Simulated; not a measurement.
# BaTiO3 (P4mm): modes against uniaxial strain along c

Wanted: the shifts of the zone-centre modes of BaTiO3 (P4mm) with strain.

Program: an electronic-structure code. Level of theory: DFT LDA, scalar-relativistic, plane waves, PAW; PAW set soft_1. Results are calculated unless marked as measured.

This is a report of a sequence of runs, with most program output left out.

The database entry behind the starting cell differs from later determinations by our own check (c/a about 0.6 % short), so it need not match the best structure at ambient conditions.

## (1) Set-up

It takes space group P4mm (No. 99, tetragonal). The conventional cell has a = 4.000 Å, b = 4.000 Å, c = 4.018 Å, α = 90.00°, β = 90.00°, γ = 90.00°. O has 2 Ti at 1.89 to 2.13 Å and 4 Ba at 2.83 Å nearest. Nearest to O lie 2 Ti at 2.00 Å and 4 Ba at 2.79 to 2.88 Å. Nearest to Ti lie 6 O at 1.89 to 2.13 Å. Nearest to Ba lie 12 O at 2.79 to 2.88 Å. Farther neighbours and most contacts between anions are not listed.

## (2) A rough relaxation first

A rough relaxation comes first, because large forces or stress need no tight tolerances yet.

Contents of input.yaml:

```yaml
crystal:
  lattice:
    - [3.9998, 0.0, 0.0]
    - [0.0, 3.9998, 0.0]
    - [0.0, 0.0, 4.018]
  atoms:
    - { symbol: O, position: [0.5, 0.5, 0.019] }
    - { symbol: O, position: [0.5, 0.0, 0.517] }
    - { symbol: O, position: [0.0, 0.5, 0.517] }
    - { symbol: Ti, position: [0.5, 0.5, 0.49] }
    - { symbol: Ba, position: [0.0, 0.0, 0.0] }
kpoints:
  mp_grid: { grid: [6, 6, 6] }
hamiltonian:
  xc: lda
  pseudopotentials: { kind: paw, paw: { folder: soft_1 }, xc_functional: pbe }
scf:
  occupations: { method: gaussian, width: 0.1 }
output:
  forces: true
  stress: true
  eigenvalues: true
relax:
  adjacent_minimum: "off"
  f_tol: 0.05
  max_steps: 80
  cell: { stress_tol: 0.5 }
```

On the command line:

```
dft run input.yaml --threads 8 --pin off --max-ram 20480MiB --backend cpu --events-out ev --progress --plain --runs-dir out
```

The job ended after 20 s (8 threads of Arm Neoverse N1, shared host; peak memory 0.51 GiB; 2.3 min of CPU time).

Relaxation path:

```
step  energy less that of the first step (eV)  largest force component (eV/Å)  pressure (GPa)  volume (Å³)
   1                                   0.0000                          0.4241           -8.53        64.28
   2                                  -0.0952                          0.0885            1.00        60.94
   3                                  -0.0954                          0.0800           -0.05        61.30
   4                                  -0.0958                          0.0384           -0.13        61.32
   5                                  -0.0960                          0.0343           -0.01        61.28
   6                                  -0.0961                          0.0371            0.06        61.27
   7                                  -0.0962                          0.0348            0.10        61.28
   8                                  -0.0962                          0.0185            0.11        61.32
   9                                  -0.0961                          0.0075            0.04        61.36
 10*                                  -0.0881                          0.0078           -0.16        61.36
```

Relaxation steps marked * repeat the geometry before them on a plane-wave basis chosen anew for their cell, so energy and pressure can jump there.

The run keeps the 8 symmetry operations that it works with, so distortions that break them were not tested.

```
conventional cell, symmetrised  before  after  change
                         a (Å)   4.000  3.927  -1.8 %
                         b (Å)   4.000  3.927  -1.8 %
                         c (Å)   4.018  3.978  -1.0 %
              volume (Å³/atom)   12.86  12.27  -4.5 %
```

The atoms that moved most (Å, as changes of fractional coordinates times the final cell):

```
atom     dx     dy      dz  length
  O1  0.000  0.000   0.014   0.014
  O2  0.000  0.000  -0.006   0.006
  O3  0.000  0.000  -0.006   0.006
 Ti4  0.000  0.000  -0.006   0.006
```

Final coordinates:

```xyz
5
Lattice="3.9274 0.0000 0.0000 0.0000 3.9274 0.0000 0.0000 0.0000 3.9784" Properties=species:S:1:pos:R:3 pbc="T T T"
O     1.9637    1.9637    0.0900
O     1.9637    0.0000    2.0507
O     0.0000    1.9637    2.0507
Ti    1.9637    1.9637    1.9435
Ba    0.0000    0.0000    0.0037
```

This step gave:

| Property | Result |
| --- | --- |
| pressure | -0.1563 GPa |
| gap on the k-mesh | 1.851 eV |
| volume per atom | 12.27 Å³ |

In this step the volume went from 12.86 to 12.27 Å³/atom.

## (3) Relaxation

The cell and atoms are relaxed, since residual forces and stress would shift the frequencies.

Contents of input.yaml:

```yaml
crystal:
  lattice:
    - [3.9273737182, 0.0, 0.0]
    - [0.0, 3.9273737182, 0.0]
    - [0.0, 0.0, 3.9783895761]
  atoms:
    - { symbol: O, position: [0.5, 0.5, 0.0226313553] }
    - { symbol: O, position: [0.5, 0.0, 0.5154664837] }
    - { symbol: O, position: [0.0, 0.5, 0.5154664837] }
    - { symbol: Ti, position: [0.5, 0.5, 0.4885019537] }
    - { symbol: Ba, position: [0.0, 0.0, 0.0009337237] }
kpoints:
  mp_grid: { grid: [8, 8, 8] }
hamiltonian:
  xc: lda
  pseudopotentials: { kind: paw, paw: { folder: soft_1 }, xc_functional: pbe }
scf:
  occupations: { method: gaussian, width: 0.02 }
output:
  forces: true
  stress: true
  eigenvalues: true
  write_density: true
  write_potential: true
  elf: true
  volumetric_format: npy
relax:
  adjacent_minimum: "off"
  f_tol: 0.005
  max_steps: 80
  cell: { stress_tol: 0.05 }
```

Elapsed: 25 s, on 8 threads; peak memory 0.56 GiB; 3 min of CPU time.

Little changed from the start: no atom moved by 0.005 Å and no cell edge by 0.1 %.

Numbers from this step:

| Property | Result |
| --- | --- |
| pressure | -0.009973 GPa |
| gap on the k-mesh | 1.852 eV |
| volume per atom | 12.26 Å³ |

Valence density in the ac plane at fractional y = 0.500, with atoms of O and Ti within 0.2 Å of it. It is the smooth field of the valence electrons, not physical close to the nuclei.

Ten even steps from '0' (0 e/Å³) to '9' (11 e/Å³), each cell a mean:
```
00000134310000
00000011100000
00000000000000
00000000000000
21000012100001
53100256410024
74101489720025
43100379620013
11000135310001
00000011000000
00000000000000
00000122100000
00000245310000
00000257410000
```
Columns run along a (3.9 Å), rows up along c (4.0 Å). Atoms in or near the plane, at fractional coordinates: O at (0.50, 0.02), O at (0.00, 0.52), Ti at (0.50, 0.49).

ELF in the ac plane at fractional y = 0.500, with atoms of O and Ti within 0.2 Å of it. It is the smooth field of the valence electrons, not physical close to the nuclei.

Ten even steps from '_' (0.01) to '@' (0.82), each cell a mean:
```
______--%%@@@@%%@@@@##::____
______::++@@@@@@@@%%==..____
==--....::==++++++--....::==
%%%%++::__..::::..____--**%%
@@@@%%==..--**##**::..++@@@@
**%%@@==::##@@@@@@**::**@@%%
--##@@====%%%%##%%##--**@@**
##@@@@==--%%%%%%@@##::++@@%%
@@@@%%--::**%%%%%%==..==@@@@
%%##==....::--==--..__::++##
--::....::==++++++==::....--
______::**@@@@@@@@%%++..____
____..==%%@@##**%%@@##--____
____..++@@@@**==##@@%%--____
```
Columns run along a (3.9 Å), rows up along c (4.0 Å). Atoms in or near the plane, at fractional coordinates: O at (0.50, 0.02), O at (0.00, 0.52), Ti at (0.50, 0.49).

Electrostatic potential energy in the ac plane at fractional y = 0.500, with atoms of O and Ti within 0.2 Å of it. With pseudopotentials it is smooth inside the atoms' cores, unlike the true potential.

Ten even steps from '0' (-33 eV) to '9' (15 eV), each cell a mean:
```
99999521269999
99999854699999
99999988899999
99998766689999
45897422358975
01585100026841
00474100015730
02674100025841
46886210137885
99998543468999
99999876789999
99999743489999
99999410159999
99998300159999
```
Columns run along a (3.9 Å; values clipped at the 3rd and 97th percentile), rows up along c (4.0 Å). Atoms in or near the plane, at fractional coordinates: O at (0.50, 0.02), O at (0.00, 0.52), Ti at (0.50, 0.49).

In this step the volume went from 12.27 to 12.26 Å³/atom.

## (4) Tight relaxation

Phonons need small forces and stress, so the relaxation is finished with tight tolerances on 8×8×8 k points.

Contents of input.yaml:

```yaml
crystal:
  lattice:
    - [3.926985163, 0.0, 0.0]
    - [0.0, 3.926985163, 0.0]
    - [0.0, 0.0, 3.9747338287]
  atoms:
    - { symbol: O, position: [0.5, 0.5, 0.0220999154] }
    - { symbol: O, position: [0.5, 0.0, 0.5154712037] }
    - { symbol: O, position: [0.0, 0.5, 0.5154712037] }
    - { symbol: Ti, position: [0.5, 0.5, 0.4888947737] }
    - { symbol: Ba, position: [0.0, 0.0, 0.0010629036] }
kpoints:
  mp_grid: { grid: [8, 8, 8] }
hamiltonian:
  xc: lda
  pseudopotentials: { kind: paw, paw: { folder: soft_1 }, xc_functional: pbe }
scf:
  occupations: { method: fixed }
output:
  forces: true
  stress: true
  eigenvalues: true
relax:
  adjacent_minimum: "off"
  f_tol: 0.001
  max_steps: 60
  cell: { stress_tol: 0.01 }
```

Run time: 11 s. Hardware: 8 threads; peak memory 0.55 GiB.

Little changed from the start: no atom moved by 0.005 Å and no cell edge by 0.1 %.

This step gave:

* pressure: -7.60e-5 GPa

The largest force component left is 0.57 meV/Å and the pressure is 0.000 GPa, within the tolerances set. The cell now holds 12.26 Å³/atom.

## (5) Zone-centre response at rest

The modes at rest are the reference of the series, and the response to a field gives the dielectric tensor and the Born charges.

input.yaml, the sections that differ from step 4:

```yaml
crystal:
  lattice:
    - [3.9269707458, 0.0, 0.0]
    - [0.0, 3.9269707458, 0.0]
    - [0.0, 0.0, 3.9745617784]
  atoms:
    - { symbol: O, position: [0.5, 0.5, 0.0221038363] }
    - { symbol: O, position: [0.5, 0.0, 0.5154553462] }
    - { symbol: O, position: [0.0, 0.5, 0.5154553462] }
    - { symbol: Ti, position: [0.5, 0.5, 0.4888978265] }
    - { symbol: Ba, position: [0.0, 0.0, 0.0010876448] }
output:
  eigenvalues: true
phonons:
  method: dfpt
  dielectric: true
  rigid_motions: translations
# kpoints, hamiltonian, scf: as in step 4
# relax: removed
```

Elapsed: 2.7 min, on 8 threads; peak memory 1.9 GiB.

Numbers from this step:

| Property | Result |
| --- | --- |
| sum-rule residual before enforcement | 1.55e-4 eV/Å² |
| miss of the charge sum rule | 0.001071 e |
| estimated error of the dielectric tensor | 0.01883 |
| estimated error of the Born charges | 0.02848 e |
| point group | 4mm |
| highest optical mode at the zone centre (no LO-TO term) | 508.5 cm⁻¹ |
| lowest optical zone-centre mode | -94.93 cm⁻¹ |
| mean high-frequency dielectric constant | 6.382 |
| largest Born charge (third of the trace) | 6.853 e |
| top of the zone-centre spectrum with the field | 711.5 cm⁻¹ |

Without the LO-TO term. Patterns of degenerate modes are one choice out of their space. Modes at Γ, with each element's share of the kinetic energy (negative means imaginary):

```
mode  frequency (cm⁻¹)  symmetry  O %  Ti %  Ba %
   1             -94.9         E   55    45     0
   2             -94.9         E   55    45     0
   3               0.0  acoustic   21    21    59
   4               0.0  acoustic   21    21    59
   5               0.0  acoustic   21    21    59
   6             174.2        A1   41    18    40
   7             179.1         E   26    33    41
   8             179.1         E   26    33    41
   9             261.4        A1   38    61     1
  10             288.3         E  100     0     0
  11             288.3         E  100     0     0
  12             288.6        B1  100     0     0
  13             481.0         E   99     1     0
  14             481.0         E   99     1     0
  15             508.5        A1  100     0     0
```

Displacements in mode 1 (-94.9 cm⁻¹), the largest set to 1:
```
O1  -0.60  0.03  0.00
O2  -0.71  0.05  0.00
O3  -1.00  0.03  0.00
Ti4  0.72 -0.03  0.00
Ba5  0.02  0.00  0.00
```

Displacements in mode 12 (288.6 cm⁻¹), the largest set to 1:
```
O1   0.00  0.00  0.00
O2   0.00  0.00 -1.00
O3   0.00  0.00  1.00
Ti4  0.00  0.00  0.00
Ba5  0.00  0.00  0.00
```

Optical modes at the zone centre, without and with the macroscopic field of the longitudinal modes; each column is sorted by frequency, so a row need not hold one and the same mode. Modes with and without the field, by row:

```
rank among optical modes  no field (cm⁻¹)  q along (1, 0, 0) (cm⁻¹)  q along (0, 0, 1) (cm⁻¹)
                       1            -94.9                     -94.9                     -94.9
                       2            -94.9                     174.2                     -94.9
                       3            174.2                     176.4                     179.1
                       4            179.1                     179.1                     179.1
                       5            179.1                     261.4                     187.3
                       6            261.4                       288                     288.3
                       7            288.3                     288.3                     288.3
                       8            288.3                     288.6                     288.6
                       9            288.6                     454.1                     458.8
                      10              481                       481                       481
                      11              481                     508.5                       481
                      12            508.5                     685.5                     711.5
```

Born charge (rows field, columns displacement) (e), principal values of the symmetric part by kind of site:

```
atom  atoms with these values    low  middle   high   mean
  O1                        1  -5.02   -2.09  -2.09  -3.07
  O2                        2  -5.66   -2.17  -2.03  -3.29
 Ti4                        1   6.26    7.15   7.15   6.85
 Ba5                        1   2.77    2.77   2.83   2.79
```

In full for Ba5:

```
2.77 0.00 0.00
0.00 2.77 0.00
0.00 0.00 2.83
```

High-frequency dielectric tensor:

```
6.55 0.00 0.00
0.00 6.55 0.00
0.00 0.00 6.04
```

Transverse modes; imaginary modes are left out. Lines of the infrared spectrum (strongest = 100):

```
position (cm⁻¹)  relative intensity
            174                  16
            179                 6.7
            261                 100
            288                 0.4
            289                 0.0
            481                  19
            508                  21
```

Before it was imposed, the acoustic sum rule was missed by 1.6e-4 eV/Å² and the charge sum rule by 0.0011 e. Small misses are needed for a sound result but don't prove that mesh and cutoff are converged. The lowest optical mode is imaginary, 94.9i cm⁻¹, so the energy falls along it.

## (6) A member of the series: uniaxial strain of +4 % along c

The cell takes a uniaxial strain of +4 % along c. The strained length and the angles are held, while the rest of the cell and the atoms relax.

input.yaml, the sections that differ from step 5:

```yaml
crystal:
  lattice:
    - [3.9017622849, 0.0, 0.0]
    - [0.0, 3.9017622849, 0.0]
    - [0.0, 0.0, 4.1335442496]
  atoms:
    - { symbol: O, position: [0.5, 0.5, 0.0327417217] }
    - { symbol: O, position: [0.5, 0.0, 0.5191416071] }
    - { symbol: O, position: [0.0, 0.5, 0.5191416071] }
    - { symbol: Ti, position: [0.5, 0.5, 0.4779060608] }
    - { symbol: Ba, position: [0.0, 0.0, -0.0059309965] }
output:
  forces: true
  stress: true
  eigenvalues: true
relax:
  adjacent_minimum: "off"
  f_tol: 0.001
  max_steps: 60
  cell: { stress_tol: 0.01, fix: [c, angles] }
# kpoints, hamiltonian, scf: as in step 5
# phonons: removed
```

The job ended after 36 s (8 threads; peak memory 0.56 GiB; 4.4 min of CPU time).

Relaxation path:

```
step  energy less that of the first step (eV)  largest force component (eV/Å)  pressure (GPa)  volume (Å³)
   1                                   0.0000                          0.2467           -2.66        62.93
   2                                  -0.0028                          0.2327           -1.73        62.68
   3                                  -0.0044                          0.1215           -1.14        62.54
   4                                  -0.0050                          0.0410           -1.05        62.59
   5                                  -0.0048                          0.0753           -1.06        62.63
   6                                  -0.0049                          0.0037           -1.23        62.68
   7                                  -0.0049                          0.0000           -1.25        62.68
  8*                                  -0.0042                          0.0001           -1.27        62.68
   9                                  -0.0043                          0.0004           -1.25        62.67
 10*                                  -0.0042                          0.0004           -1.25        62.67
```

Relaxation steps marked * repeat the geometry before them on a plane-wave basis chosen anew for their cell, so energy and pressure can jump there. Relaxation step 5 was tried and not accepted.

The run keeps the 8 symmetry operations that it works with, so distortions that break them were not tested.

```
conventional cell, symmetrised  before  after  change
                         a (Å)   3.902  3.894  -0.2 %
                         b (Å)   3.902  3.894  -0.2 %
                         c (Å)   4.134  4.134  +0.0 %
              volume (Å³/atom)   12.59  12.53  -0.4 %
```

The atoms that moved most (Å, as changes of fractional coordinates times the final cell):

```
atom     dx     dy      dz  length
  O1  0.000  0.000   0.013   0.013
 Ti4  0.000  0.000  -0.012   0.012
 Ba5  0.000  0.000  -0.010   0.010
```

Numbers from this step:

* pressure: -1.248 GPa
* gap on the k-mesh: 1.855 eV
* volume per atom: 12.53 Å³

The largest force component left is 0.41 meV/Å.

## (7) Modes of this member: uniaxial strain of +4 % along c

The zone-centre modes follow for uniaxial strain of +4 % along c, with the response to a field.

input.yaml, the sections that differ from step 6:

```yaml
crystal:
  lattice:
    - [3.893843852, 0.0, 0.0]
    - [0.0, 3.893843852, 0.0]
    - [0.0, 0.0, 4.1335442496]
  atoms:
    - { symbol: O, position: [0.5, 0.5, 0.0359953775] }
    - { symbol: O, position: [0.5, 0.0, 0.5202147601] }
    - { symbol: O, position: [0.0, 0.5, 0.5202147601] }
    - { symbol: Ti, position: [0.5, 0.5, 0.4750355616] }
    - { symbol: Ba, position: [0.0, 0.0, -0.008460459] }
output:
  eigenvalues: true
phonons:
  method: dfpt
  dielectric: true
  rigid_motions: translations
# kpoints, hamiltonian, scf: as in step 6
# relax: removed
```

Run time: 2.7 min. Hardware: 8 threads; peak memory 2 GiB.

This step gave:

- sum-rule residual before enforcement: 6.39e-5 eV/Å²
- miss of the charge sum rule: 0.001804 e
- estimated error of the dielectric tensor: 0.01748
- estimated error of the Born charges: 0.02531 e
- highest optical mode at the zone centre (no LO-TO term): 555.4 cm⁻¹
- lowest optical zone-centre mode: 119.4 cm⁻¹
- mean high-frequency dielectric constant: 5.986
- largest Born charge (third of the trace): 6.321 e
- mean static dielectric constant: 126.2
- top of the zone-centre spectrum with the field: 725.4 cm⁻¹

Without the LO-TO term. Patterns of degenerate modes are one choice out of their space. Modes at Γ, with each element's share of the kinetic energy:

```
mode  frequency (cm⁻¹)  symmetry  O %  Ti %  Ba %
   1               0.0  acoustic   21    21    59
   2               0.0  acoustic   21    21    59
   3               0.0  acoustic   21    21    59
   4             119.4         E   62    38     1
   5             119.4         E   62    38     1
   6             160.8        A1   39    21    40
   7             173.5         E   20    40    40
   8             173.5         E   20    40    40
   9             275.3        B1  100     0     0
  10             299.8         E   98     1     0
  11             299.8         E   98     1     0
  12             358.0        A1   46    53     1
  13             485.2         E  100     0     0
  14             485.2         E  100     0     0
  15             555.4        A1   94     6     0
```

Displacements in mode 5 (119.4 cm⁻¹), the largest set to 1:
```
O1  -0.43  0.00  0.00
O2  -1.00  0.01  0.00
O3  -0.92  0.01  0.00
Ti4  0.65  0.00  0.00
Ba5  0.05  0.00  0.00
```

Displacements in mode 6 (160.8 cm⁻¹), the largest set to 1:
```
O1   0.00  0.00 -0.86
O2   0.00  0.00 -1.00
O3   0.00  0.00 -1.00
Ti4  0.00  0.00 -0.70
Ba5  0.00  0.00  0.58
```

Transverse modes. Infrared lines, with heights relative to the strongest:

```
position (cm⁻¹)  label  relative intensity
            119      E                 100
            161     A1                 4.4
            174      E                 0.4
            275     B1                 0.0
            300      E                 3.7
            358     A1                  17
            485      E                  11
            555     A1                  13
```

Without the LO-TO term the lowest optical mode is real, 119 cm⁻¹, and the highest lies at 555.4 cm⁻¹.

Between step 5 and this run (strain 4 %) the value for the highest optical mode at the zone centre (no LO-TO term) moves from 509 cm⁻¹ to 555 cm⁻¹ (+9 %).

[end of part 1 of 2]

[Logs are printed without paths, hosts, clocks, repeated set-up lines and the standing remarks that a program may print on its own settings, such as how far it seeks lower states.]

[Hosts, paths, dates, database ids (printed as entryN), source tags and the programs' standing remarks are cut or masked in the printed files.]
